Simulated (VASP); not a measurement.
# Valley splitting of 3C-SiC under uniaxial [001] stress, from a biaxial strain series

I have a full band calculation of cubic silicon carbide pulled along [001], and I want to know whether its valley splitting makes sense. 3C-SiC has an indirect gap, with its lowest conduction valleys at the X points on the three cube axes. Stress along one axis lifts their equality and moves electrons between them. Because each valley is heavy along its own axis and light across it, this changes the resistance, which matters for a strain gauge or a strained channel.

My plan is to take the shear deformation potential from films strained in the (001) plane, carry it to the uniaxial case, and then find the electron shares at a modest process stress.

## The law I need

For small strain I keep only terms linear in the strain tensor $\varepsilon$. A valley with axis $\hat a_i$ is symmetric about that axis, so only two scalars can enter its shift, the trace and the stretch along the axis. This is the Herring–Vogt form:

$$\Delta E_i=\Xi_d\,\mathrm{Tr}\,\varepsilon+\Xi_u\,\hat a_i\cdot\varepsilon\cdot\hat a_i .$$

With strain $\varepsilon_n$ along a unit vector $\hat n$ and $\varepsilon_t$ across it,

$$\hat a_i\cdot\varepsilon\cdot\hat a_i=\varepsilon_t+(\varepsilon_n-\varepsilon_t)(\hat a_i\cdot\hat n)^2 .$$

For $\hat n=[001]$ the squared cosine is 1 for the z valley and 0 for x and y. The trace term is common to all three and drops out of the difference:

$$S=E(z)-E(x)=\Xi_u\,\delta,\qquad \delta=\varepsilon_n-\varepsilon_t .$$

In the biaxial film, $\delta=\varepsilon_\perp-\varepsilon_\parallel$.

| quantity | symbol | value | unit | origin |
| --- | --- | --- | --- | --- |
| imposed strain along the axis [001] of the case to be predicted | $\varepsilon_{\rm ax}^*$ | 1.5 | % | imposed in the run |
| strain across the axis of the case to be predicted | $\varepsilon_{\rm tr}^*$ | −0.3770 | % | computed [1] |
| stress along the axis, tension positive | $\sigma^*$ | 5.04 | GPa | computed [1] |
| temperature | $T$ | 200 | K | chosen condition |
| process stress of the same kind, tension positive | $\sigma_c$ | 0.7 | GPa | chosen condition |

[1] Computed: VASP 6.6.1, plane waves and PAW, LDA, atoms relaxed at each strain.

Constants: $k_B$ = 8.6173×10⁻⁵ eV/K.

## Slope from the biaxial films

The valley energies are computed with the TB-mBJ potential. It gives no forces, so the cells and atoms were relaxed with LDA. Each valley energy is the minimum of a parabola through the three lowest of six points on the outer part of the line from Γ to X, or the value at X where the band falls all the way.

Biaxial (001) series: valley energies above the valence top at Γ; δ = ε⊥ − ε∥; S = E(z) − E(x) (computed: VASP 6.6.1, plane waves and PAW, TB-mBJ potential, no spin-orbit coupling, on cells and atoms relaxed with LDA; strains from the relaxation):

| ε∥ (%) | ε⊥ (%) | E(z) (eV) | E(x) (eV) | δ (%) | S (eV) | δ² | δ·S |
| --- | --- | --- | --- | --- | --- | --- | --- |
| −1.5 | 1.041 | 2.4147 | 2.1733 | 2.541 | 0.2414 | 6.457 | 0.6134 |
| −1.0 | 0.699 | 2.3877 | 2.2274 | 1.699 | 0.1603 | 2.887 | 0.2723 |
| −0.5 | 0.352 | 2.3608 | 2.2809 | 0.852 | 0.0799 | 0.726 | 0.0681 |
| 0.5 | −0.354 | 2.2440 | 2.3229 | −0.854 | −0.0789 | 0.729 | 0.0674 |
| 1.0 | −0.715 | 2.1550 | 2.3125 | −1.715 | −0.1575 | 2.941 | 0.2701 |
| 1.5 | −1.078 | 2.0683 | 2.3034 | −2.578 | −0.2351 | 6.646 | 0.6061 |
| sum |  |  |  |  |  | 20.386 | 1.8974 |

The separate energies change slope near zero strain because the valence top, from which they are counted, splits. The same top is subtracted from both, so $S$ is free of this kink.

I fit a line through the origin, since cubic symmetry requires $S=0$ without strain. The rows lie almost evenly on both sides of rest, so terms of even order nearly cancel:

$$k=\frac{\sum\delta S}{\sum\delta^2}=\frac{1.8974}{20.386}=0.09307\ \text{eV per \%}.$$

One per cent is 0.01, hence

$$\Xi_u=100\times0.09307=9.307\ \text{eV}.$$

To see how much the fit averages out, I take two rows alone. At $\varepsilon_\parallel=-1.0\,\%$,

$$\Xi_u^{(c)}=100\times\frac{0.1603}{1.699}=9.435\ \text{eV},$$

and at $\varepsilon_\parallel=+1.0\,\%$,

$$\Xi_u^{(t)}=100\times\frac{-0.1575}{-1.715}=9.184\ \text{eV}.$$

## Carrying it to the uniaxial case

The crystal is stretched by 1.5 % along [001] and contracts sideways by the computed amount:

$$\delta^*=1.500-(-0.3770)=1.877\,\%,$$

$$S^*=\Xi_u\delta^*=9.307\times\frac{1.877}{100}=0.1747\ \text{eV}.$$

The positive sign means that tension raises the z valley above x and y.

## Splitting per unit stress

A process engineer knows a stress rather than a strain, so I need the elastic response near rest. Two uniaxial runs on either side of it give the slope.

Rows of the tested kind either side of rest (computed: VASP 6.6.1, plane waves and PAW, LDA, atoms relaxed at each strain):

| imposed strain (%) | δ (%) | σ (GPa, tension +) |
| --- | --- | --- |
| −1.0 | −1.269 | −3.222 |
| 1.0 | 1.254 | 3.345 |

The differences are $1.254-(-1.269)=2.523\,\%$ and $3.345-(-3.222)=6.567$ GPa. The factor 10 below turns eV times per cent into meV:

$$\frac{\mathrm dS}{\mathrm d\sigma}=10\times9.307\times\frac{2.523}{6.567}=35.8\ \text{meV/GPa}.$$

I treat the response as linear. As a check on the elastic part, I divide the predicted 0.1747 eV by the full 5.04 GPa. This average is only about 3 % below the slope near rest, so a linear elastic response is safe at 0.7 GPa.

## Sharing out the electrons

At 200 K and 0.7 GPa of tension along [001],

$$k_BT=(8.6173\times10^{-5})\times200=0.01723\ \text{eV},$$

$$S_c=\frac{35.8\times0.7000}{1000}=0.0251\ \text{eV},$$

$$e^{-S_c/k_BT}=\exp\!\left(-\frac{0.0251}{0.01723}\right)=0.2330.$$

I assume Boltzmann statistics and the same density-of-states mass in every valley. One z valley then competes with two lower ones:

$$f=\frac{e^{-S_c/k_BT}}{e^{-S_c/k_BT}+2}=\frac{0.2330}{0.2330+2}=0.104.$$

Without stress the exponential is 1 and $f$ returns to one third, as it must. The effective density of states, counted from the lower pair, falls to

$$\frac{N_c'}{N_c}=\frac{0.2330+2}{3}=0.744$$

of its unstrained value.

| step | symbol | value | unit |
| --- | --- | --- | --- |
| slope of the splitting against δ | $k$ | 0.09307 | eV per % |
| shear deformation potential | $\Xi_u$ | 9.307 | eV |
| the same from the row at ε∥ = −1.0 % alone | $\Xi_u^{(c)}$ | 9.435 | eV |
| and from the row at ε∥ = 1.0 % alone | $\Xi_u^{(t)}$ | 9.184 | eV |
| shear measure of the case to be predicted, strain along the normal or axis less strain across it | $\delta^*$ | 1.877 | % |
| predicted splitting E(z) − E(x) | $S^*$ | 0.1747 | eV |
| splitting for each GPa of axial stress, near rest | $\mathrm dS/\mathrm d\sigma$ | 35.8 | meV/GPa |
| thermal energy | $k_BT$ | 0.01723 | eV |
| splitting under the chosen stress | $S_c$ | 0.0251 | eV |
| Boltzmann factor of the first set against the second | $e^{-S_c/k_BT}$ | 0.2330 | – |
| share of the electrons in the z set (a third without strain) | $f$ | 0.104 | – |
| effective density of states counted from the lower set, over the unstrained value | $N_c'/N_c$ | 0.744 | – |

## Against the full calculation

The reference is a separate TB-mBJ calculation of the uniaxial case, also on LDA-relaxed cells. It tests the tensor form and the linearity, not the functional.

| quantity | model | reference value | unit | model less reference |
| --- | --- | --- | --- | --- |
| valley splitting E(z) − E(x), uniaxial stress along [001], imposed strain 1.5 % | 0.1747 | 0.1731 (a) | eV | +0.0016 (+0.9 %) |

(a) Full calculation of the withheld case: VASP 6.6.1, plane waves and PAW, TB-mBJ potential, no spin-orbit coupling, on cells and atoms relaxed with LDA.

The estimate is high by 0.9 %. Dividing the reference splitting by $\delta^*$ gives an effective $\Xi_u$ of about 9.2 eV, slightly below my fitted value.

The two single rows suggest why. Between them the volume grows by roughly 2.6 %, and $\Xi_u$ falls by about 0.25 eV, or some 0.1 eV for each per cent of volume. The uniaxial crystal, with its axial strain and two equal sideways contractions added up, is roughly 0.7 % larger than at rest, so $\Xi_u$ should be lower by about 0.07 eV. That covers most of the miss.

The biaxial rows alone would allow a term in $\delta^2$ instead, but such a term would make the true uniaxial splitting larger than my estimate. The drift with volume is therefore argued from both sign and size, though not proved.

## What I would use it for

The full calculation passes the check. At 0.7 GPa and 200 K, about 10 % of the electrons remain in the z valley and about 45 % sit in each of the other two. For current along [001] the favoured valleys present their light transverse mass, so I expect the resistance of an n-type gauge to fall under tension.

For the size of that effect, the 0.9 % miss is not the error to budget. It says nothing about the error of the functional, and the process stress has an error of its own. To see how such errors pass into the share, I take 10 % in the splitting as a trial. Differentiating the share gives

$$\frac{\mathrm d\ln f}{\mathrm d\ln S_c}=-(1-f)\frac{S_c}{k_BT}\approx-1.3,$$

so a 10 % error in the splitting moves $f$ by about 0.01. That is tolerable for choosing the gauge direction or making a first estimate of its response. A calibrated sensor needs a measured gauge factor.

The shares also fail in a heavily doped or strongly inverted channel. There the electrons are degenerate, and the Fermi level, not $k_BT$, sets the scale of the transfer.

Wall times in the study that this comes from, which may hold more runs than are used here (VASP, SiC, 2 atoms, cutoff 600 eV), on shared hosts:

| run | level | k-mesh | hardware | runs | wall time |
| --- | --- | --- | --- | --- | --- |
| cell relaxation | LDA | 12×12×12 | 8 MPI ranks of Intel Xeon Platinum 8488C (Sapphire Rapids) | 4 | 3 to 9.4 s each |
| relaxation of atoms | LDA | 12×12×12 | 2 MPI ranks of Intel Xeon Platinum 8488C (Sapphire Rapids) | 40 | 5.6 to 28 s each |
| SCF and bands | TB-mBJ | 9×9×9 | 2 MPI ranks of Intel Xeon Platinum 8488C (Sapphire Rapids) | 18 | 12 to 50 s each |
| SCF and bands | r2SCAN | 9×9×9 | 2 MPI ranks of Intel Xeon Platinum 8488C (Sapphire Rapids) | 9 | 17 to 56 s each |
